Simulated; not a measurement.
# Ge7H2 (hydrogen-terminated (110) film, 7 layers): the gap up the ladder of methods

Wanted: a ladder of band gaps for Ge7H2 (hydrogen-terminated (110) film, 7 layers), cheapest first.

Calculated with an electronic-structure code; density functionals, hybrids and G0W0, plane waves, PAW.

## (1) Set-up

The cell holds 18 atoms: 14 Ge and 4 H. Its edges and angles: a = 4.001 Å, b = 5.658 Å, c = 52.200 Å, α = 90.0°, β = 90.0°, γ = 90.0°. It derives from Ge. Vacuum lies along c.

The structure was relaxed with PBEsol (ions only). The runs that relaxed it are not among those shown. The Coulomb interaction is cut off across the vacuum.

## (2) PBEsol on the 6×4×1 mesh

Levels along a band path, at the cheap level, show where the edges lie and whether the meshes to come will hold them.

This step: DFT, PBEsol, plane waves, PAW; PAW set soft_1.

input.yaml

```yaml
crystal:
  lattice:
    - [4.000810168, 0.0, 0.0]
    - [0.0, 5.658, 0.0]
    - [0.0, 0.0, 52.2]
  atoms:
    - { symbol: Ge, position: [0.0, 0.002935227, 0.3854004687] }
    - { symbol: Ge, position: [0.0, 0.7500073154, 0.423252716] }
    - { symbol: Ge, position: [0.5, 0.4999926846, 0.423252716] }
    - { symbol: Ge, position: [0.5, 0.247064773, 0.3854004687] }
    - { symbol: Ge, position: [0.0, -0.0002189843, 0.4615857768] }
    - { symbol: Ge, position: [0.0, 0.7502259622, 0.5] }
    - { symbol: Ge, position: [0.5, 0.4997740378, 0.5] }
    - { symbol: Ge, position: [0.5, 0.2502189843, 0.4615857768] }
    - { symbol: Ge, position: [0.0, -0.0002189843, 0.5384142232] }
    - { symbol: Ge, position: [0.0, 0.7500073154, 0.576747284] }
    - { symbol: Ge, position: [0.5, 0.4999926846, 0.576747284] }
    - { symbol: Ge, position: [0.5, 0.2502189843, 0.5384142232] }
    - { symbol: Ge, position: [0.0, 0.002935227, 0.6145995313] }
    - { symbol: Ge, position: [0.5, 0.247064773, 0.6145995313] }
    - { symbol: H, position: [0.0, 0.8436491525, 0.3611881682] }
    - { symbol: H, position: [0.5, 0.4063508475, 0.3611881682] }
    - { symbol: H, position: [0.0, 0.8436491525, 0.6388118318] }
    - { symbol: H, position: [0.5, 0.4063508475, 0.6388118318] }
  periodic: [true, true, false]
kpoints:
  mp_grid: { grid: [6, 4, 1] }
  band_path:
    path: [[0, 0, 0], [0.5, 0, 0], [0.5, 0.5, 0], [0, 0.5, 0], [0, 0, 0]]
    npoints: 10
hamiltonian:
  xc: pbesol
  pseudopotentials: { kind: paw, paw: { folder: soft_1 }, xc_functional: pbe }
scf:
  occupations: { method: fermi_dirac, width: 0.02 }
  n_extra_bands: 10
output:
  eigenvalues: true
  write_density: true
  write_potential: true
  elf: true
  volumetric_format: npy
```

Started as:

```
$ dft run input.yaml --threads 3 --pin off --max-ram 92160MiB --backend cuda --events-out ev --progress --plain --runs-dir out --devices 1 --max-vram 13GiB
```

Numbers of over 12 decimals in the logs are rounded to 6 here.

What it wrote:

```text
scf.n_extra_bands = 10 over 100 filled bands (N_el = 200.0): the run solves 110 bands
GPUs: using 1 of 1 available (devices: 1).
Engine: dft, x86_64-unknown-linux-gnu
Pseudopotentials: kind: paw
Pseudopotential: Ge, paw, valence charge 14, recommended cutoff 420 eV (normal), soft_1/Ge.paw
Pseudopotential: H, paw, valence charge 1, recommended cutoff 420 eV (normal), soft_1/H.paw
Functional definition: PBEsol
  exchange = pbesol_x
  correlation = pbesol_c
device memory: the entry about to start is reckoned to put 8.8 GiB on a device that reports 57.4 GiB free (of which the cap on the GPU budget leaves the run 13.0 GiB)
GPU FFT provider: cuFFT
GPU libraries: cuBLAS 13.8.2, cuFFT 12.4.0, cuSOLVER 12.3.4
Crystal: 18 atoms, lattice volume = 1181.630 Å³
Basis set: ecut = 420 eV, 23197 PW (Γ)
Bands: 110, of which v1, the nominal top of the filled ones, is band 100 counted from 1 (99 counted from 0)
Symmetry: 8 space group operations
Space group: Pmma (ITA 51), of the structure as read, at distance tolerance 1.1e-4 Å
k-points: 12 of 24
Non-local potential: Ge, projectors of the file, l = 0: 2, l = 1: 2, l = 2: 3, l = 3: 1
Non-local potential: H, projectors of the file, l = 0: 2, l = 1: 1
PAW form: soft (Blöchl's): semilocal exchange-correlation on the pseudo side does not see the compensation charge
PAW frozen core: Ge, regenerated for the run's functional, and the local potential with it (the file was generated under x = pbe(κ = 0.804, μ = 0.219515), c = pbe(β = 0.066725))
PAW one-centre angular grid: Ge, 590 points (default); XC on 64 Gauss nodes
PAW one-centre angular grid: H, 110 points (default); XC on 64 Gauss nodes
Initial density: superposition of atomic densities (neutral atoms: chi_scale 0, normalization atom)
Initial wavefunctions: pseudopotential atomic-orbital guess
GPU buffer pool allocated for 388800 grid points (all kernels)
GPU transforms: local potential and band sums: pruned to the plane-wave sphere, on 27×40×360
Functional: x = pbesol(κ = 0.804, μ = 0.123457), c = pbesol(β = 0.046)
iter 1 solved again at ethr=2.80e-3 eV; its pass at ethr=3.10e-3 eV (dr2=5.61e0 eV) is discarded
SCF iter   1: F=—  HF=-59611.780103 eV  |F-HF|=—  |Δ(HF+E_count)|=         —  Δρ=2.39e-2  dr2=5.57e0  ethr=2.80e-3  ⟨swp⟩=1.0  Hψ=7564  notcnv=0
preconditioner: auto → Resta (q_TF=auto, 2.029 Å⁻¹)  ε∞=1.5  [insulator: Δε(μ)=0.575 eV  Ē_g=20.984 eV  σ=0.020 eV  W_gap=1.00  n_scr=176 (ndim 8)  ℏωp=15.3 eV  f_vac=0.680  D(μ)=0.00/eV (n_scr^D=0)  ε∞_Penn≈1.5  vacuum switching on, ρ_ref=3.2e-2 e/Å³]
SCF iter   2: F=—  HF=-59610.704838 eV  |F-HF|=—  |Δ(HF+E_count)|=    1.08e0  Δρ=1.12e-2  dr2=1.26e0  ethr=2.78e-3  ⟨swp⟩=2.8  Hψ=1690  notcnv=0
SCF iter   3: F=—  HF=-59610.680543 eV  |F-HF|=—  |Δ(HF+E_count)|=   2.43e-2  Δρ=3.14e-3  dr2=2.03e0  ethr=6.28e-4  ⟨swp⟩=3.8  Hψ=2181  notcnv=0  defer=41
SCF iter   4: F=—  HF=-59610.454595 eV  |F-HF|=—  |Δ(HF+E_count)|=   2.26e-1  Δρ=1.32e-3  dr2=5.12e-2  ethr=6.28e-4  ⟨swp⟩=3.9  Hψ=1990  notcnv=0  defer=39
SCF iter   5: F=—  HF=-59610.449133 eV  |F-HF|=—  |Δ(HF+E_count)|=   5.46e-3  Δρ=6.69e-4  dr2=3.80e-3  ethr=2.56e-5  ⟨swp⟩=3.5  Hψ=2093  notcnv=0  defer=42
SCF iter   6: F=—  HF=-59610.449868 eV  |F-HF|=—  |Δ(HF+E_count)|=   7.35e-4  Δρ=2.08e-4  dr2=3.57e-4  ethr=1.90e-6  ⟨swp⟩=3.0  Hψ=1734  notcnv=0  defer=42
SCF iter   7: F=—  HF=-59610.449837 eV  |F-HF|=—  |Δ(HF+E_count)|=   3.14e-5  Δρ=4.83e-5  dr2=2.07e-5  ethr=1.78e-7  ⟨swp⟩=2.9  Hψ=1785  notcnv=0  defer=42
SCF iter   8: F=—  HF=-59610.450248 eV  |F-HF|=—  |Δ(HF+E_count)|=   4.12e-4  Δρ=1.35e-5  dr2=1.83e-6  ethr=1.04e-8  ⟨swp⟩=3.2  Hψ=2714  notcnv=0  defer=42
SCF iter   9: F=—  HF=-59610.450250 eV  |F-HF|=—  |Δ(HF+E_count)|=   2.08e-6  Δρ=4.40e-6  dr2=4.11e-7  ethr=9.17e-10  ⟨swp⟩=2.8  Hψ=2520  notcnv=0  defer=42
SCF iter  10: F=-59610.450250 eV  HF=-59610.450250 eV  |F-HF|=4.32e-8  |Δ(HF+E_count)|=   1.23e-7  Δρ=1.14e-6  dr2=4.65e-8  ethr=5.00e-11  ⟨swp⟩=14.2  Hψ=5176  notcnv=0
SCF 1 converged in 10 iterations: F = -59610.450250 eV  dr2 = 4.65e-8
[...]
device memory: the entry about to start is reckoned to put 7.4 GiB on a device that reports 66.6 GiB free (of which the cap on the GPU budget leaves the run 12.9 GiB)
NSCF: frozen V_eff on 41 k-points
WARN: The output density's exchange-correlation potential varies sharply where the density is thin. Do not read a vacuum level from v_tot or v_xc, or from such a field of the output density. On a cell that repeats whose density bears no net charge and no dipole along the vacuum's axis use v_es (v_loc + v_h of the components); under efield.dipole_correction with no amplitude use v_es + v_field, which holds any externa [...]
SCF converged after 10 iterations
Free energy (F): -59610.450250 eV
Harris-Foulkes:  -59610.450250 eV  (|F-HF|=4.32e-8)
Internal energy: -59610.450250 eV  (E = F + TS)
E sigma→0 (E₀):  -59610.450250 eV
Entropy (-TS):   -0.000000 eV (-0.000 meV/atom)
Fermi energy:    -3.958331 eV
--- Per-component energies (eV) ---
  E_band       = -4618.020725
  E_kinetic    = 1350.815492
  E_local      = -1361738.310878  (includes V_loc(G=0)·N_el)
  E_nonlocal   = 3079.413897
  E_hartree    = 678870.929428
  E_xc         = -1027.264666
  E_vxc        = -953.940172  (∫ρ·V_xc dr)
  E_paw        = -27622.159538  (= ΣΔE_a)
  E_vpaw       = -4097.786984  (= ΣTr[D̂ρ^β])
  E_aug_tail   = -0.003320  (compensation charges beyond the density's cutoff)
  E_ewald      = 647463.278206
  E_core_change = 12.851129  (= ΣΔE_core)
  E_smearing   = -0.000000  (= −TS)
  E_closure    = -0.000000  (closes the sum)
  Σ components = -59610.450250   (vs F -59610.450250, Δ=0.00e0)
--- Band table (eV; the first three rows and the last of 12) ---
  k-point 0: bands = [... 96 lower, -5.0072, -4.6399, -4.5011, -4.1997, -3.3415, -3.3343, -3.0374, -2.8143, ... 6 higher]
  k-point 1: bands = [... 96 lower, -5.1955, -5.0057, -5.0004, -4.9755, -3.3171, -3.2834, -3.1956, -2.8285, ... 6 higher]
  k-point 2: bands = [... 96 lower, -5.6814, -5.6200, -5.6174, -5.5416, -3.7169, -3.5338, -3.0381, -2.7974, ... 6 higher]
  k-point 11: bands = [... 96 lower, -6.1227, -6.1227, -5.7638, -5.7638, -3.2942, -3.2942, -2.0101, -2.0101, ... 6 higher]
```

It took 15 s on 1 × NVIDIA H100 80GB HBM3 (shared by 6 runs) with 3 threads of AMD EPYC 7R13 (Zen 3), shared host; peak memory 1.6 GiB; 13 s of CPU time.

Reading the cycles: dr2 is the Hartree energy of the density residual (eV), the measure of convergence; HF is the Harris–Foulkes estimate of the energy, which meets the free energy F at convergence.

This step gave:

```yaml
filled_bands: 100
gap: 0.4828 eV
valence_top_at: Γ
conduction_bottom_at: Y
least_direct_gap: 0.8583 eV
cell_height: 52.2 Å
thickness_between_outer_atoms: 14.49 Å
ionisation_potential_top_face: 4.200 eV
electron_affinity_top_face: 3.717 eV
```

The gap is indirect, with the least direct gap 0.38 eV higher.

## (3) PBEsol+SOC on the 6×4×1 mesh

The many-body steps leave out spin-orbit coupling, so its effect is taken from a two-component run, with twice the bands.

This step: DFT, PBEsol with spin-orbit coupling, plane waves, PAW; PAW set soft_1.

input.yaml: that of step 2 with these lines changed.

```diff
@@ -28,15 +28,14 @@
   band_path:
-    path: [[0, 0, 0], [0.5, 0, 0], [0.5, 0.5, 0], [0, 0.5, 0], [0, 0, 0]]
-    npoints: 10
+    path: [[0.0, 0.0, 0.0], [0.5, 0.0, 0.0], [0.5, 0.5, 0.0], [0.0, 0.5, 0.0]]
+    npoints: 1
 hamiltonian:
   xc: pbesol
-  pseudopotentials: { kind: paw, paw: { folder: soft_1 }, xc_functional: pbe }
+  pseudopotentials: { kind: paw_fr, paw: { folder: soft_1 }, xc_functional: pbe }
 scf:
   occupations: { method: fermi_dirac, width: 0.02 }
-  n_extra_bands: 10
+  n_extra_bands: 20
+magnetization:
+  noncollinear: true
+  spin_orbit: true
 output:
   eigenvalues: true
-  write_density: true
-  write_potential: true
-  elf: true
-  volumetric_format: npy
```

What it wrote:

```text
[...]
GPUs: using 1 of 1 available (devices: 1).
[...]
non-collinear run that drives no moment, with spin-orbit: no starting moment large enough to seed its density (crystal.atoms[].spin), no starting occupations that ask for one, no magnetisation constraint and no magnetic field, so the semilocal B_xc is pinned to zero
GPU FFT provider: cuFFT
GPU libraries: cuBLAS 13.8.2, cuFFT 12.4.0, cuSOLVER 12.3.4
Crystal: 18 atoms, lattice volume = 1181.630 Å³
Basis set: ecut = 420 eV, 23197 PW (Γ)
Bands: 220, of which v1, the nominal top of the filled ones, is band 200 counted from 1 (199 counted from 0)
Symmetry: 8 space group operations + 8 with time reversal
[...]
k-points: 12 of 24
Projection manifold: j_resolved (fully-relativistic pseudo-atomic orbitals)
[...]
GPU buffer pool allocated for 388800 grid points (all kernels)
[...]
site 14: m = (+0.0000, +0.0000, +0.0000) μB, |m| = 0.0000 μB  (R = 0.64 Å)
  site 15: m = (+0.0000, +0.0000, +0.0000) μB, |m| = 0.0000 μB  (R = 0.64 Å)
  site 16: m = (+0.0000, +0.0000, +0.0000) μB, |m| = 0.0000 μB  (R = 0.64 Å)
  site 17: m = (+0.0000, +0.0000, +0.0000) μB, |m| = 0.0000 μB  (R = 0.64 Å)
Free energy (F): -59611.768209 eV
[...]
Internal energy: -59611.768208 eV  (E = F + TS)
E sigma→0 (E₀):  -59611.768208 eV
Entropy (-TS):   -0.000000 eV (-0.000 meV/atom)
Fermi energy:    -3.946635 eV
[...]
--- Band table (eV; the first three rows and the last of 12) ---
  k-point 0: bands = [... 196 lower, -4.4978, -4.4978, -4.1784, -4.1784, -3.3383, -3.3383, -3.3317, -3.3317, ... 16 higher]
  k-point 1: bands = [... 196 lower, -4.9729, -4.9729, -4.9165, -4.9165, -3.3159, -3.3159, -3.2816, -3.2816, ... 16 higher]
  k-point 2: bands = [... 196 lower, -5.5775, -5.5775, -5.4908, -5.4908, -3.7149, -3.7149, -3.5319, -3.5319, ... 16 higher]
  k-point 11: bands = [... 196 lower, -5.7480, -5.7480, -5.7480, -5.7480, -3.2926, -3.2926, -3.2926, -3.2926, ... 16 higher]
[key lines of the parts left out:]
SCF converged after 10 iterations
Magnetization: |M| = 0.0000 μB,  M = (+0.0000, +0.0000, +0.0000) μB
```

Run time: 22 s. Hardware: 1 × NVIDIA H100 80GB HBM3 (shared by 6 runs) with 3 threads; peak memory 1.8 GiB.

This step gave:

```
gap                             : 0.4635 eV
valence top at                  : Γ
conduction bottom at            : Y
least direct gap                : 0.8401 eV
cell height                     : 52.2 Å
thickness between outer atoms   : 14.49 Å
ionisation potential (top face) : 4.178 eV
electron affinity (top face)    : 3.715 eV
```

The gap stands −0.02 eV against PBEsol.

## (4) HSE06 on the 6×4×1 mesh

The screened hybrid is the usual rung above semilocal functionals: a quarter of exact exchange, cut off beyond a few ångström.

This step: DFT, HSE06, plane waves, PAW; PAW set soft_1.

input.yaml: that of step 3 with these lines changed.

```diff
@@ -31,11 +31,12 @@
 hamiltonian:
-  xc: pbesol
-  pseudopotentials: { kind: paw_fr, paw: { folder: soft_1 }, xc_functional: pbe }
+  xc: hse06
+  pseudopotentials: { kind: paw, paw: { folder: soft_1 } }
 scf:
-  occupations: { method: fermi_dirac, width: 0.02 }
-  n_extra_bands: 20
-magnetization:
-  noncollinear: true
-  spin_orbit: true
+  occupations: { method: fixed }
+  n_extra_bands: 10
 output:
   eigenvalues: true
+  write_density: true
+  write_potential: true
+  elf: true
+  volumetric_format: npy
```

What it wrote:

```text
[...]
GPUs: using 1 of 1 available (devices: 1).
[...]
davidson cushion auto → on  (no smearing: the cushion is to keep the highest requested band from converging to the state above it; pin scf.eigensolver.cushion to override)
[...]
GPU FFT provider: cuFFT
GPU libraries: cuBLAS 13.8.2, cuFFT 12.4.0, cuSOLVER 12.3.4
Crystal: 18 atoms, lattice volume = 1181.630 Å³
Basis set: ecut = 420 eV, 23197 PW (Γ)
[...]
k-point 0: bands = [... 96 lower, -5.4000, -4.9870, -4.8652, -4.5424, -3.0630, -2.8653, -2.7382, -2.5126, ... 6 higher]
  k-point 1: bands = [... 96 lower, -5.6163, -5.4011, -5.3874, -5.3565, -3.0083, -2.9307, -2.8310, -2.5172, ... 6 higher]
  k-point 2: bands = [... 96 lower, -6.1454, -6.0777, -6.0724, -5.9974, -3.3552, -3.2112, -2.6734, -2.5059, ... 6 higher]
  k-point 11: bands = [... 96 lower, -6.6194, -6.6194, -6.2269, -6.2269, -2.9361, -2.9361, -1.5869, -1.5869, ... 6 higher]
  the weakly bound empty levels are not read free of the cell's end (exact_exchange)
[key lines of the parts left out:]
Free energy (F): -60204.839969 eV
Fermi energy:    -4.542373 eV
```

Elapsed: 4.5 min, on 1 × NVIDIA H100 80GB HBM3 (shared by 6 runs) with 3 threads; peak memory 3.9 GiB.

This step gave:

```yaml
gap: 1.187 eV
valence_top_at: Γ
conduction_bottom_at: Y
least_direct_gap: 1.479 eV
ionisation_potential_top_face: 4.542 eV
electron_affinity_top_face: 3.355 eV
```

The gap stands +0.70 eV against PBEsol.

## (5) G0W0@PBEsol, 4×4×1 mesh, 1742 empty bands, screening to 75 eV, PAW set soft_1 files

G0W0 replaces the xc potential by the self-energy, built once from these orbitals. Only a window of levels is corrected, while the sums run over the empty bands that the input names. This step takes PAW set soft_1 files.

This step: G0W0 on PBEsol, plane waves, PAW; PAW set soft_1.

input.yaml: that of step 4 with these lines changed.

```diff
@@ -26,17 +26,14 @@
 kpoints:
-  mp_grid: { grid: [6, 4, 1] }
-  band_path:
-    path: [[0.0, 0.0, 0.0], [0.5, 0.0, 0.0], [0.5, 0.5, 0.0], [0.0, 0.5, 0.0]]
-    npoints: 1
+  mp_grid: { grid: [4, 4, 1] }
 hamiltonian:
-  xc: hse06
-  pseudopotentials: { kind: paw, paw: { folder: soft_1 } }
+  xc: pbesol
+  pseudopotentials: { kind: paw, paw: { folder: soft_1 }, xc_functional: pbe }
 scf:
   occupations: { method: fixed }
-  n_extra_bands: 10
-output:
-  eigenvalues: true
-  write_density: true
-  write_potential: true
-  elf: true
-  volumetric_format: npy
+  convergence: { dr2_threshold: 1.0e-10 }
+gw:
+  n_empty_bands: 1742
+  ecut_chi: 75.0
+  qp_bands: [v4, c4]
+  qp_kpoints: band_edges
+  screening: { model: contour_deformation }
```

What it wrote:

```text
GPUs: using 1 of 1 available (devices: 1).
[...]
GPU FFT provider: cuFFT
GPU libraries: cuBLAS 13.8.2, cuFFT 12.4.0, cuSOLVER 12.3.4
Crystal: 18 atoms, lattice volume = 1181.630 Å³
Basis set: ecut = 420 eV, 23197 PW (Γ)
Bands: 120, of which v1, the nominal top of the filled ones, is band 100 counted from 1 (99 counted from 0)
[... 1 set-up line as in the run before ...]
[...]
k-points: 9 of 16
[...]
0   104     -2.7996    -6.9812    -3.5947   -10.7237  0.7464    -2.6506    -2.6517  root
[...]
8   101     -3.2759   -10.0173    -3.3553   -13.7085  0.7411    -2.9341    -2.9400  root
     8   102     -3.2759   -10.0173    -3.3553   -13.7085  0.7411    -2.9341    -2.9400  root
     8   103     -1.9930    -9.2065    -3.8788   -13.5000  0.7372    -1.5651    -1.5782  root
     8   104     -1.9930    -9.2065    -3.8788   -13.5000  0.7372    -1.5651    -1.5782  root
[key lines of the parts left out:]
SCF converged after 13 iterations
Free energy (F): -59610.196381 eV
Fermi energy:    -4.177675 eV
```

Elapsed: 4 min, on 1 × NVIDIA H100 80GB HBM3 (shared by 6 runs) with 3 threads; peak memory 12 GiB; 6 min of CPU time.

Numbers from this step:

- bands summed: 1842
- plane waves in the screening matrix: 1695
- G0W0 gap on the mesh: 1.122 eV
- k of the valence top: 0, 0, 0
- k of the conduction bottom: 0, -0.5, 0
- starting gap on the mesh: 0.4747 eV
- least direct G0W0 gap on the computed points: 1.386 eV

The gap on the mesh goes from 0.47 eV to 1.12 eV, a correction of +0.65 eV. Between the two edge states, bare exchange in place of the xc potential would open the gap by 4.86 eV, and correlation takes back 4.22 eV.

## (6) All levels together

Times are wall times on 1 × NVIDIA H100 80GB HBM3 (shared by 6 runs) with 3 threads of AMD EPYC 7R13 (Zen 3), shared host, good to a factor of about two. G0W0 rows are gaps on the mesh, lowered by the amount that the mesh misses the start's edges, a rough step that assumes the same correction there, and left as they are where G0W0 moved an edge. Each GW time includes its own self-consistent start, and the row with a band path holds that path's cost.

```tsv
level	mesh	empty bands, cutoff	gap (eV)	least direct gap (eV)	time
PBEsol	6×4×1	-	0.48	0.86	15 s
PBEsol+SOC	6×4×1	-	0.46	0.84	22 s
HSE06	6×4×1	-	1.19	1.48	4.5 min
G0W0@PBEsol	4×4×1	1742, 75 eV	1.12	-	4 min
```

## (7) What came out

* PBEsol: 0.48 eV
* PBEsol+SOC: 0.46 eV
* HSE06: 1.19 eV
* G0W0@PBEsol: 1.12 eV (1842 bands)
* how G0W0 is read: gap on the mesh, lowered by the amount that the mesh misses the start's edges, a rough step that assumes the same correction there
* known limits: not at the basis limit; coarse mesh for a sheet; no spin-orbit coupling

In words: The lowest rung within 0.25 eV of G0W0@PBEsol is HSE06 (1.19 eV). Of the functionals, HSE06 lies nearest G0W0@PBEsol (+0.07 eV). Spin-orbit coupling changes the PBEsol gap by −0.02 eV; only rows marked SOC hold it. Bands and cutoff are finite, so the gap is not at the basis limit. The miss can reach some tenths of an eV and take either sign; the mesh is an error of its own. In a film the band edges may be surface states, so its gap need not approach the bulk's. At these cutoffs the gaps of films stand short of the band limit, often by tenths of an eV, while the trend with thickness is less touched. The mesh in the plane is coarse for a sheet; gap and any exciton binding can still move on denser ones.

[Paths, hosts, dates, memory and timing lines, banners, echoed tables and standing remarks are left out of the program output.]

[Logs are printed without paths, hosts, clocks, repeated set-up lines and the standing remarks that a program may print on its own settings, such as how far it seeks lower states.]

[Runs of the session that timed out or met a known fault of the program may be left out.]

[Cells called generated may have been cut or substituted from an entry of the Crystallography Open Database or the Materials Project.]

[Hosts, paths, dates, database ids (printed as entryN), source tags and the programs' standing remarks are cut or masked in the printed files.]
